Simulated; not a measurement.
# Pd(100) / 4 layers Rh(100) / Pd(100): conductance against the plane-wave cutoff, part 2 of 2

Wanted: the least effort in the plane-wave cutoff that serves for the transmission of Pd(100) / 4 layers Rh(100) / Pd(100).

unnamed code; plane-wave DFT, PBE, PAW files; ballistic transport by layer matching (Landauer), zero bias.

So far: Starting point; Rung 1; Rung 2; Rung 3; Rung 4; Rung 5.

**7. Rung 6**

This rung of a ladder sets the plane-wave cutoff to 420 eV.

File input.yaml:

```yaml
crystal:
  lattice:
    - [2.7505039575, 0.0, 0.0]
    - [0.0, 2.7505039575, 0.0]
    - [0.0, 0.0, 22.8301086254]
  atoms:
    - { symbol: Pd, position: [0.0, 0.0, 0.0425950667] }
    - { symbol: Pd, position: [0.5, 0.5, 0.1277852001] }
    - { symbol: Pd, position: [0.0, 0.0, 0.2129753336] }
    - { symbol: Pd, position: [0.5, 0.5, 0.298165467] }
    - { symbol: Rh, position: [0.0, 0.0, 0.3805704003] }
    - { symbol: Rh, position: [0.5, 0.5, 0.4601901334] }
    - { symbol: Rh, position: [0.0, 0.0, 0.5398098666] }
    - { symbol: Rh, position: [0.5, 0.5, 0.6194295997] }
    - { symbol: Pd, position: [0.0, 0.0, 0.701834533] }
    - { symbol: Pd, position: [0.5, 0.5, 0.7870246664] }
    - { symbol: Pd, position: [0.0, 0.0, 0.8722147999] }
    - { symbol: Pd, position: [0.5, 0.5, 0.9574049333] }
kpoints:
  mp_grid: { grid: [11, 11, 2] }
hamiltonian:
  xc: pbe
scf:
  occupations: { method: fermi_dirac, width: 0.1 }
output:
  transmission:
    leads: [[0, 1]]
    kmesh: [18, 18]
    e_range: [-0.27, 0.27]
    de: 0.036
basis:
  ecutwfc: 420
```

The run is started by

```
$ dft run input.yaml --threads 4 --pin off --max-ram 8192MiB --backend cpu --events-out ev --progress --plain --runs-dir out
```

Numbers of over 12 decimals in the logs are rounded to 6 here.

The program printed:

```text
[...]
Crystal: 12 atoms, lattice volume = 172.716 Å³
Basis set: ecut = 420 eV, 3433 PW (Γ)
Bands: 128, of which v1, the nominal top of the filled ones, is band 106 counted from 1 (105 counted from 0)
Symmetry: 16 space group operations
[...]
k-points: 42 of 242
[...]
SCF iter   1: F=—  HF=-81394.366267 eV  |F-HF|=—  |Δ(HF+E_count)|=         —  Δρ=1.39e-2  dr2=7.64e0  ethr=1.77e-3  ⟨swp⟩=5.1  Hψ=18516  notcnv=0  defer=224
[...]
SCF iter   8: F=-81394.332436 eV  HF=-81394.332436 eV  |F-HF|=9.14e-8  |Δ(HF+E_count)|=   1.62e-8  Δρ=4.30e-6  dr2=1.00e-7  ethr=4.72e-11  ⟨swp⟩=7.4  Hψ=13915  notcnv=0
SCF 1 converged in 8 iterations: F = -81394.332436 eV  dr2 = 1.00e-7
[...]
transmission: 218 of 2145 steps passed
transmission: 429 of 2145 steps passed
[...]
transmission: 2145 of 2145 steps passed
SCF converged after 8 iterations
Free energy (F): -81394.332436 eV
[...]
Internal energy: -81393.642359 eV  (E = F + TS)
E sigma→0 (E₀):  -81393.987398 eV
Entropy (-TS):   -0.690077 eV (-57.506 meV/atom)
Fermi energy:    20.720038 eV
[...]
--- Band table (eV; the first three rows and the last of 42) ---
  k-point 0: bands = [... 102 lower, 20.0945, 20.0976, 20.3119, 20.4299, 20.5216, 20.5379, 20.5936, 20.7639, ... 18 higher]
  k-point 1: bands = [... 102 lower, 20.2071, 20.2186, 20.3921, 20.3921, 20.4652, 20.4924, 20.4924, 20.5820, ... 18 higher]
  k-point 2: bands = [... 102 lower, 20.0944, 20.1112, 20.1794, 20.1817, 20.3270, 20.3408, 20.5978, 20.6689, ... 18 higher]
  k-point 41: bands = [... 102 lower, 21.0338, 21.2069, 21.2305, 21.2800, 21.4157, 21.5278, 23.6831, 23.9759, ... 18 higher]
--- Transmission ---
  basis      : 69 plane waves across, 39 finite elements along
  points     : 55, standing for a mesh of 18 x 18
[...]
filled         : 31.1 meV over the level at which it is neutral
    channels       : 1.447531e0 a spin
[...]
slowest decay  : 0.0497 /Å at (0.5000, 0.0000)
  junction   : crystal 0 to crystal 0, 0.70 to 21.58 Å
    transmission   : 8.977692e-1 a spin
[...]
resistance     : 4.3172e-4 Ω µm² beyond half of each lead's own
```

Run time: 38 s. Hardware: 4 threads of Arm Neoverse V2, shared host; peak memory 1.1 GiB.

This step gave:

- free energy: -81394.3324 eV
- energy at zero smearing: -81393.9874 eV
- Fermi energy: 20.72 eV
- cell area: 7.565 Å²
- step of the lead's potential: 7.8 meV
- ballistic conductance of the lead: 1.60e15 S/m²
- estimated errors of the lead's conductance: 0, 11.2, 10.2 % (band edges, k-mesh, distance from neutral)
- lead conductance per cell: 1.560 G₀
- conductance of the junction: 9.45e14 S/m²
- junction conductance per cell: 0.9231 G₀
- estimated errors of the junction's conductance: 0.2, 0.6, 10.9, 9.5, 7 % (energy step, band edges, k-mesh, leads' steps, distance from neutral)
- area resistance that the stack adds (contact term taken off, spin by spin): 0.4317 fΩ m²

Per spin. The transmission, zone mean by energy, zero at the Fermi level:

| energy (eV) | transmission, zone mean |
| --- | --- |
| -0.270 | 1.42 |
| -0.234 | 1.42 |
| -0.198 | 1.46 |
| -0.162 | 1.34 |
| -0.126 | 1.25 |
| -0.090 | 1.18 |
| -0.054 | 1.06 |
| -0.018 | 0.929 |
| 0.018 | 0.898 |
| 0.054 | 0.842 |
| 0.090 | 0.805 |
| 0.126 | 0.719 |
| 0.162 | 0.741 |
| 0.198 | 0.695 |
| 0.234 | 0.592 |
| 0.270 | 0.539 |

The lead's potential steps by 7.8 meV from period to period, small in itself. The program estimates the junction's conductance to 11 % from the k-mesh, 7 % from the leads' distance from neutral and 9.5 % from their steps.

**8. Rung 7**

This rung of a ladder sets the plane-wave cutoff to 500 eV.

Edit input.yaml of step 7 so:

```diff
@@ -31,2 +31,2 @@
 basis:
-  ecutwfc: 420
+  ecutwfc: 500
```

The program printed:

```text
[...]
Crystal: 12 atoms, lattice volume = 172.716 Å³
Basis set: ecut = 500 eV, 4291 PW (Γ)
Bands: 128, of which v1, the nominal top of the filled ones, is band 106 counted from 1 (105 counted from 0)
Symmetry: 16 space group operations
[...]
k-points: 42 of 242
[...]
--- Transmission ---
  basis      : 81 plane waves across, 36 finite elements along
  points     : 55, standing for a mesh of 18 x 18
[...]
filled         : 30.7 meV over the level at which it is neutral
    channels       : 1.447531e0 a spin
[...]
slowest decay  : 0.0496 /Å at (0.5000, 0.0000)
  junction   : crystal 0 to crystal 0, 0.70 to 21.58 Å
    transmission   : 8.980560e-1 a spin
[...]
resistance     : 4.3147e-4 Ω µm² beyond half of each lead's own
[key lines of the parts left out:]
SCF converged after 9 iterations
Free energy (F): -81394.359208 eV
Fermi energy:    20.718894 eV
```

Run time: 52 s. Hardware: 4 threads; peak memory 1.3 GiB.

This step gave:

```yaml
free_energy: -81394.3592 eV
energy_at_zero_smearing: -81394.0141 eV
estimated_errors_of_the_lead_s_conductance: 0, 11.2, 10 % (band edges, k-mesh, distance from neutral)
lead_conductance_per_cell: 1.561 G₀
conductance_of_the_junction: 9.46e14 S/m²
junction_conductance_per_cell: 0.9239 G₀
estimated_errors_of_the_junction_s_conductance: 0.1, 0.2, 10.9, 8.6, 7 % (energy step, band edges, k-mesh, leads' steps, distance from neutral)
area_resistance_that_the_stack_adds_contact_term_taken_off_spin_by_spin: 0.4315 fΩ m²
```

The conductance of the junction is 9.5e14 S/m², 0.080 % over the 9.5e14 S/m² of the last finished run, within the error estimates, leads' steps apart, of 11 and 11 %.

**9. Rung 8**

This rung of a ladder sets the plane-wave cutoff to 600 eV.

Edit input.yaml of step 8 so:

```diff
@@ -31,2 +31,2 @@
 basis:
-  ecutwfc: 500
+  ecutwfc: 600
```

The program printed:

```text
[...]
Crystal: 12 atoms, lattice volume = 172.716 Å³
Basis set: ecut = 600 eV, 5835 PW (Γ)
Bands: 128, of which v1, the nominal top of the filled ones, is band 106 counted from 1 (105 counted from 0)
Symmetry: 16 space group operations
[...]
k-points: 42 of 242
[...]
--- Transmission ---
  basis      : 97 plane waves across, 37 finite elements along
  points     : 55, standing for a mesh of 18 x 18
[...]
filled         : 30.6 meV over the level at which it is neutral
    channels       : 1.447531e0 a spin
[...]
slowest decay  : 0.0496 /Å at (0.5000, 0.0000)
  junction   : crystal 0 to crystal 0, 0.70 to 21.58 Å
    transmission   : 8.980619e-1 a spin
[...]
resistance     : 4.3126e-4 Ω µm² beyond half of each lead's own
[key lines of the parts left out:]
SCF converged after 9 iterations
Free energy (F): -81394.364407 eV
Fermi energy:    20.718661 eV
```

It took 75 s on 4 threads; peak memory 1.6 GiB.

This step gave:

* free energy: -81394.3644 eV
* energy at zero smearing: -81394.0193 eV
* lead conductance per cell: 1.562 G₀
* conductance of the junction: 9.47e14 S/m²
* junction conductance per cell: 0.9242 G₀
* estimated errors of the junction's conductance: 0.3, 39.4, 10.9, 59, 6.9 % (energy step, band edges, k-mesh, leads' steps, distance from neutral)
* area resistance that the stack adds (contact term taken off, spin by spin): 0.4313 fΩ m²

Per spin. Table of transmission, zone mean by energy, zero at the Fermi level:

| energy (eV) | transmission, zone mean |
| --- | --- |
| -0.270 | 1.42 |
| -0.234 | 1.42 |
| -0.198 | 1.46 |
| -0.162 | 1.34 |
| -0.126 | 1.25 |
| -0.090 | 1.18 |
| -0.054 | 1.06 |
| -0.018 | 0.929 |
| 0.018 | 0.898 |
| 0.054 | 0.843 |
| 0.090 | 0.806 |
| 0.126 | 0.726 |
| 0.162 | 0.741 |
| 0.198 | 0.695 |
| 0.234 | 0.592 |
| 0.270 | 0.539 |

The conductance of the junction is 9.5e14 S/m², 0.037 % over the 9.5e14 S/m² of the last finished run, within the error estimates, leads' steps apart, of 11 and 39 %. The estimate from the leads' steps, 59 %, is larger still.

**10. Cost and result by level**

Times are for 4 threads of Arm Neoverse V2, shared host. The runs compared:

| no. | rung (eV) | conductance of the junction (S/m²) | area resistance that the stack adds (contact term taken off, spin by spin) (fΩ m²) | time | memory (GiB) |
| --- | --- | --- | --- | --- | --- |
| 1 | 420 | 9.45e14 | 0.4317 | 38 s | 1.1 |
| 2 | 500 | 9.46e14 | 0.4315 | 52 s | 1.3 |
| 3 | 600 | 9.47e14 | 0.4313 | 75 s | 1.6 |

The runs together. The transmission, zone mean by energy, zero at the Fermi level:

| energy (eV) | 420 | 500 = 600 |
| --- | --- | --- |
| -0.270 | 1.42 | 1.42 |
| -0.234 | 1.42 | 1.42 |
| -0.198 | 1.46 | 1.46 |
| -0.162 | 1.34 | 1.34 |
| -0.126 | 1.25 | 1.25 |
| -0.090 | 1.18 | 1.18 |
| -0.054 | 1.06 | 1.06 |
| -0.018 | 0.929 | 0.929 |
| 0.018 | 0.898 | 0.898 |
| 0.054 | 0.842 | 0.842 |
| 0.090 | 0.805 | 0.805 |
| 0.126 | 0.719 | 0.725 |
| 0.162 | 0.741 | 0.741 |
| 0.198 | 0.695 | 0.695 |
| 0.234 | 0.592 | 0.592 |
| 0.270 | 0.539 | 0.539 |

**11. Outcome**

| Property | Result |
| --- | --- |
| conductance, plane-wave cutoff 420 | 0.9454×10¹⁵ S/m² |
| conductance, plane-wave cutoff 500 | 0.9462×10¹⁵ S/m² |
| conductance, plane-wave cutoff 600 | 0.9465×10¹⁵ S/m² |

In words: Over the ladder the conductance spans 66 %. Distance from the last rung (600, 75 s): 150: 20 % in 25 s; 200: 40 % in 43 s; 250: 37 % in 18 s; 300: 3.7 % in 21 s; 360: 0.11 % in 29 s; 420: 0.12 % in 38 s; 500: 0.037 % in 52 s. From 360 on, every rung lies within 2 % of the last, at 39 % of its time. That rung is coarser than advised, so other results of it aren't to be trusted. The area resistance, a difference of two terms and so more sensitive, spans 0.431 to 0.432 fΩ m² over the rungs at advised settings. The last rung is a reference, not a proven limit, and errors from the settings that all rungs share don't show in this ladder. Among the rungs at advised settings, the program's error estimates for the conductances, leads' steps apart, run from 11 to 39 %. Among the rungs at advised settings, the program's estimate of the error from the leads' steps alone runs to 59 %, although the steps are small; only longer leads would test it. Rh(100) is stretched by 2.3 % in plane to fit Pd(100), at its own atomic volume.

[Logs are printed without paths, hosts, clocks, repeated set-up lines and the standing remarks that a program may print on its own settings, such as how far it seeks lower states.]

[Hosts, paths, dates, database ids (printed as entryN), source tags and the programs' standing remarks are cut or masked in the printed files.]
